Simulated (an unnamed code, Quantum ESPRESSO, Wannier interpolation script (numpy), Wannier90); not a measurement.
# free-standing triangular Fe monolayer, spacing 3.024 A in the unnamed code and in Quantum ESPRESSO with Wannier90, part 2 of 2

The same cell of free-standing triangular Fe monolayer, spacing 3.024 A goes through two programs. Which numbers are robust?

unnamed code, and Quantum ESPRESSO with Wannier90; PBEsol, plane waves, spinors with spin–orbit coupling; Wannier interpolation.

So far, Hall conductivity along the spin axis (e²/h): step 4 (Berry-phase sums) -0.81.

## 7. The interface to Wannier90

Level of this step: PBEsol plane-wave DFT on spinors with spin-orbit coupling, PseudoDojo norm-conserving fully relativistic potentials; Wannier functions (Quantum ESPRESSO).

Overlaps between neighbouring points give spreads and the position operator; the spin matrices serve the spin current.

Contents of pw2wan.in:

```
&inputpp
  outdir = './tmp', prefix = 'w', seedname = 'w'
  write_mmn = .true., write_amn = .true., write_spn = .true., spn_formatted = .true.
/
```

The run is started by

```
$ OMP_NUM_THREADS=1 mpirun -n 2 pw2wannier90.x -in pw2wan.in > pw2wannier90.out
```

The program printed:

```text
[excerpt: banner, timings and solver notes left out]
[banner, memory and clock lines left out]
     Reading nscf_save data
     ./tmp/w.save/
     IMPORTANT: XC functional enforced from input :
     Exchange-correlation= PBESOL
                           (   1   4  10   8   0   0   0)
     Any further DFT definition will be discarded
     Please, verify this is what you really want
     Reading collected, re-writing distributed wavefunctions
      Spin CASE ( non-collinear )
  Wannier mode is: standalone
  -----------------
  *** Reading nnkp
  -----------------
[...]
0.000000    0.000000    2.314815  1  1  1    1.000000
[... cut ...]
  *** Compute  A projections
  Number of local k points =       25
  AMN calculated
  ---------------
  *** Compute  M
  ---------------
  Number of local k points =       25
  MMN calculated
  ------------------
  *** Compute  Spin
  ------------------
  Number of local k points =       25
  SPIN calculated
  *** Orbital terms are not computed
  *** SHC terms are not computed
  ----------------
  *** Write bands
  ----------------
  *** Plot info is not printed
  *** Parity info is not printed
  ------------
  *** Stop pp
  ------------
     Internal routines:
     Internal routines:
```

## 8. Subspace and localisation

Wannier90 first disentangles the subspace, then fixes the gauge.

Contents of w.win:

```
num_wann = 18
num_bands = 81
exclude_bands = 1-8
dis_win_max = 25.29
dis_froz_max = 1.55
dis_num_iter = 200
dis_conv_tol = 1e-7
dis_mix_ratio = 0.8
num_iter = 200
conv_tol = 1e-6
conv_window = 4
num_print_cycles = 50
guiding_centres = true
spinors = true
spn_formatted = true
write_u_matrices = true
begin projections
f=0.000000,0.000000,0.500000:s;p;d
end projections
begin unit_cell_cart
ang
 3.02400000 0.00000000 0.00000000
 -1.51200000 2.61886100 0.00000000
 0.00000000 0.00000000 14.00000000
end unit_cell_cart
begin atoms_frac
Fe 0.00000000 0.00000000 0.50000000
end atoms_frac
mp_grid = 5 5 1
begin kpoints
 0.0000000000 0.0000000000 0.0000000000
 0.0000000000 0.2000000000 0.0000000000
 0.0000000000 0.4000000000 0.0000000000
 ... (the rest of the uniform mesh)
end kpoints
```

The run is started by

```
$ OMP_NUM_THREADS=1 mpirun -n 2 wannier90.x w > wannier90.out
```

The program printed:

```text
[excerpt: banners, tables of k-points and intermediate centres left out]
                                    SYSTEM
                                    ------
                              Lattice Vectors (Ang)
                    a_1     3.024000   0.000000   0.000000
                    a_2    -1.512000   2.618861   0.000000
                    a_3     0.000000   0.000000  14.000000
                   Unit Cell Volume:     110.87210  (Ang^3)
                        Reciprocal-Space Vectors (Ang^-1)
                    b_1     2.077773   1.199603  -0.000000
[...]
 All done: wannier90 exiting
```

Read from the output:

```
gauge-invariant spread : 15.17 Å²
diagonal spread        : 0.02773 Å²
off-diagonal spread    : 4.506 Å²
total spread           : 19.70 Å²
```

Interpolated by postw90 (geninterp) along a path through the zone, the model misses the run's bands near the Fermi energy by 47 meV r.m.s. (296 meV at most).

## 9. Berry-phase sums

The same sums are made on Wannier90's model.

A script takes Wannier90's subspace and gauge as they are, with no iterations of its own, and reads the exact spin matrices. Pairs of states closer than 0.02 eV are damped in the spin and orbital sums (the key broadening serves the optics alone). Meshes are rounded to multiples of the Wannier mesh, and the results are averaged over the point group, which imposes its zeros and equalities. The cell holds 14.0 Å along the normal, vacuum included. Logs give S/cm of that cell; tables and results give the sheet's conductance, and components with a current or field along the normal have no meaning. The axis is that of the majority spin, which the programs print as a positive magnetization.

Contents of berry.in:

```
seed = w
model = wannier90
reduce_mesh = true
fermi_energy = -1.44503
temperature = 300
threads = 2
electrons = 8
moments = -0.000 0.000 3.207
meshes = 60 60 1  135 135 1  200 200 1
outer_window = -6.45 25.29
frozen_window = -6.45 1.55
broadening = 0.05
plane = -0.5 -0.5 -0.0  1 0 0  0 1 0
plane_points = 61
node_window = 0.2
node_mesh = 14
```

The run is started by

```
$ python berry.py berry.in
```

The program printed:

```text
Wannier interpolation of Berry-phase quantities

 bands 81, functions 18, k-points 25 (5 5 1), neighbours 8
 states in the outer window: 75 to 78; frozen: 12 to 14
 subspace: Omega_I = 15.1715 A^2 [...]; least singular value of the projections 3.30e-01; [...]; share on the trial orbitals 0.9646
 total spread 19.7048 A^2
   n      centre (A)                     spread (A^2)
   1   -0.1465   -0.4667    7.5819     1.4524
   2    0.0018    0.0207    7.9022     1.6155
   3   -0.0761   -0.3865    6.2568     1.5390
   4   -0.0021   -0.0196    6.0955     1.6174
   5    0.6219   -0.0111    7.1801     1.4000
   6   -0.6230    0.0326    7.0027     1.2465
[...]
sums are averaged over 24 operations of the point group (12 with time reversal)
 Fermi level of the model for 8 electrons at 300 K: -1.5093 eV (-64 meV from the typed one)
 model ready after 1 s

 anomalous Hall conductivity at the Fermi level (S/cm)
   mesh            T = 0: yz          zx          xy    |  T: yz          zx          xy       seconds   points summed
   60   60    1          0.0         0.0      -289.2  |         0.0         0.0      -218.9       0.9      3600
  135  135    1          0.0         0.0      -295.0  |         0.0         0.0      -221.7       0.5      1875
  200  200    1          0.0         0.0      -295.0  |         0.0         0.0      -221.0       1.1      3850
 mesh 60 60 1: spin Hall z:xy x:yz y:zx    -100.4      -0.3       4.8; orbital     458.8     -54.0      75.0; Nernst   0.000   0.000  -0.422
 mesh 135 135 1: spin Hall z:xy x:yz y:zx    -101.4      -0.3       4.8; orbital     458.4     -54.0      71.7; Nernst   0.000   0.000  -0.413
 mesh 200 200 1: spin Hall z:xy x:yz y:zx    -101.1      -0.3       4.8; orbital     458.3     -54.0      71.7; Nernst   0.000   0.000  -0.423
 largest part removed by the averaging on the shifted mesh 60 60 1 (noise of model and mesh): ahc 0, shc 3, ohc 32

 at the Fermi level, T = 300 K: states below 8.000, density of states 2.339 /eV a cell
 anomalous Nernst conductivity yz zx xy (A/(m K)):     0.000     0.000    -0.423
 plasma energies xx yy zz (eV):    3.465    3.465    0.000
 spin moment of the model (muB):    0.000    0.000    3.273
 orbital moment about the atoms (muB):   0.0000   0.0000   0.1433
 spin Hall conductivity ((hbar/e) S/cm); rows current, columns field
   x         0.0        0.0        0.0
             0.0        0.0       -0.3
             0.0       -4.8        0.0
   y         0.0        0.0        0.3
             0.0        0.0        0.0
             4.8        0.0        0.0
   z         0.0     -101.1        0.0
           101.1        0.0        0.0
             0.0        0.0        0.0
 orbital (atom-centred) Hall conductivity ((hbar/e) S/cm); rows current, columns field
   x         0.0        0.0        0.0
             0.0        0.0      -54.0
             0.0      -71.7        0.0
   y         0.0        0.0       54.0
             0.0        0.0        0.0
            71.7        0.0        0.0
   z         0.0      458.3        0.0
          -458.3        0.0        0.0
             0.0        0.0        0.0
[...]
curvature map on 61 x 61 points: largest |Omega| x y z (A^2)        0.1        0.0      835.0

 touching points of neighbouring bands within 0.2 eV: 2 found (0 s; the search isn't exhaustive)
    k (fractional)              lower band  E-EF (eV)  Chern number
  -0.2770  -0.3931   0.0000        7      -0.150 line or unresolved
   0.3148   0.4240   0.0000        7      -0.188 line or unresolved

 done after 4 s
```

Run time: 4.7 s. Hardware: 2 threads; peak memory 0.16 GiB; 7.2 s of CPU time.

Counting electrons on the dense mesh moves the Fermi energy by -64 meV from the typed one; the mesh and smearing of the self-consistent run and the miss of the model all enter. All sums of the script use the moved value.

The model follows the run's bands within 1.5 eV of the Fermi energy to 47 meV r.m.s. and 296 meV at worst, inside the 50 and 400 meV that were set as limits.

On the meshes from coarse to fine the Hall conductance at 300 K reads -0.791, -0.801 and -0.799 e²/h. The last step changes it by under 1 %, so at the Fermi energy the sum has settled for this model.

On the meshes from coarse to fine the spin Hall component z:xy at 300 K reads -0.363, -0.366 and -0.365 (hbar/e) e²/h. The last step changes it by under 1 %, so at the Fermi energy the sum has settled for this model.

## 10. The two chains compared

Potentials: norm-conserving in the unnamed code, norm-conserving in Quantum ESPRESSO (the same PseudoDojo files). Cutoffs 980 and 1047.6 eV, self-consistent meshes 8×8×1 and 8×8×1, smearing 0.05 and 0.05 eV.

```
                                              quantity  unnamed  Quantum ESPRESSO
                          Hall conductivity, xy (e²/h)    -0.81            -0.799
                        Nernst conductivity, xy (nA/K)   -0.546            -0.592
                spin Hall conductivity ((hbar/e) e²/h)   -0.366            -0.365
miss along the path near the Fermi energy, r.m.s. (eV)  0.04806            0.0468
```

The runs together. Table of anomalous Hall conductivity by shift of the Fermi energy, zero at the neutral filling:

```
shift of the Fermi energy (eV)  unnamed (e²/h)  Quantum ESPRESSO (e²/h)
                         -1.50         -0.133                   -0.143
                         -1.40         -0.117                   -0.124
                         -1.35         -0.112                   -0.118
                         -1.25         -0.106                   -0.111
                         -1.20         -0.106                   -0.109
                         -1.10          -0.11                   -0.112
                         -1.00         -0.119                   -0.121
                         -0.95         -0.126                   -0.128
                         -0.85         -0.147                    -0.15
                         -0.75         -0.183                   -0.191
                         -0.70          -0.21                   -0.224
                         -0.60           -0.3                   -0.353
                         -0.55         -0.382                   -0.498
                         -0.45         -0.725                    -1.24
                         -0.35          -1.46                    -1.15
                         -0.30          -1.03                   -0.204
                         -0.20           0.01                   -0.128
                         -0.10         -0.432                   -0.461
                         -0.05         -0.738                   -0.738
                          0.00          -0.81                   -0.799
                          0.05         -0.577                   -0.565
                          0.10         -0.415                   -0.397
                          0.20         -0.724                   -0.508
                          0.30          -1.11                    -1.02
                          0.35          -1.17                    -1.24
                          0.45         -0.635                   -0.716
                          0.55         -0.175                   -0.138
                          0.60         -0.068                   -0.134
                          0.70         -0.143                   -0.078
                          0.75         -0.038                    0.048
                          0.85          0.291                    0.808
                          0.95          0.176                    0.238
                          1.00          0.114                    0.143
                          1.10           0.04                    0.079
                          1.20         -0.014                    0.039
                          1.25         -0.029                    0.007
                          1.35         -0.039                   -0.041
                          1.40         -0.041                   -0.038
                          1.50         -0.019                    0.013
```

## 11. Size in conductance quanta

The log gives -221.0 S/cm for a cell 14.00 Å high. A sheet's conductance is that value times the height: -221.0 S/cm × 14.00×10⁻⁸ cm = -3.094×10⁻⁵ S. One quantum is e²/h = 3.874×10⁻⁵ S, so the sheet carries -0.799 e²/h, whatever the vacuum.

## 12. Results

- Hall conductivity, xy, the unnamed code: -0.81 e²/h
- Hall conductivity, xy, Quantum ESPRESSO: -0.799 e²/h
- spin Hall conductivity, the unnamed code: -0.366 (hbar/e) e²/h
- spin Hall conductivity, Quantum ESPRESSO: -0.365 (hbar/e) e²/h

**Reading.** The Hall conductivities, -0.81 and -0.799, differ by 1.4 % of the larger. The spin Hall conductivities, -0.366 and -0.365, differ by 0.27 % of the larger. A shift of the Fermi energy by ±0.1 eV moves the largest component of the unnamed-code model between -0.81 and -0.415 e²/h, so doping, disorder or another functional can change it much. Leaving out the off-diagonal position elements (the tight-binding limit) moves the Hall vector by 1.3 %. Over the scan the two curves (xy) lie furthest apart at a shift of -0.30 eV (-1.03 against -0.204), which is 55 % of the larger curve's peak. Both models are summed by one script on like meshes, so this tests the states and the Wannier functions, not the sum. The spin operators differ too: projected for the unnamed code, exact for Quantum ESPRESSO. The self-consistent runs give net moments of 3.15 and 3.15 μB a cell. In the results only the spin Hall component with the spin along the moments is given; where spin–orbit splittings are small, it also hangs on the damping of close pairs (0.02 eV here). Only the intrinsic part is computed; wherever there are carriers, scattering adds side-jump and skew parts of either sign. The typed magnetic state was kept; it was not shown to be the lowest, and a real sample may order otherwise. The atoms were not relaxed.

[Logs and program files are shortened in this print: banners, set-up blocks, solver, clock and traceback lines can be left out without a mark of their own.]

[Logs are printed without paths, hosts, clocks, repeated set-up lines and the standing remarks that a program may print on its own settings, such as how far it seeks lower states.]

[Hosts, paths, dates, database ids (printed as entryN), source tags and the programs' standing remarks are cut or masked in the printed files.]

[Where a cell is said to come from a database of computed structures, the database is the Materials Project.]

[Lattice constants of own cells that a recipe calls measured were typed without a cited source.]

[This study's Quantum ESPRESSO runs used version 7.5.]
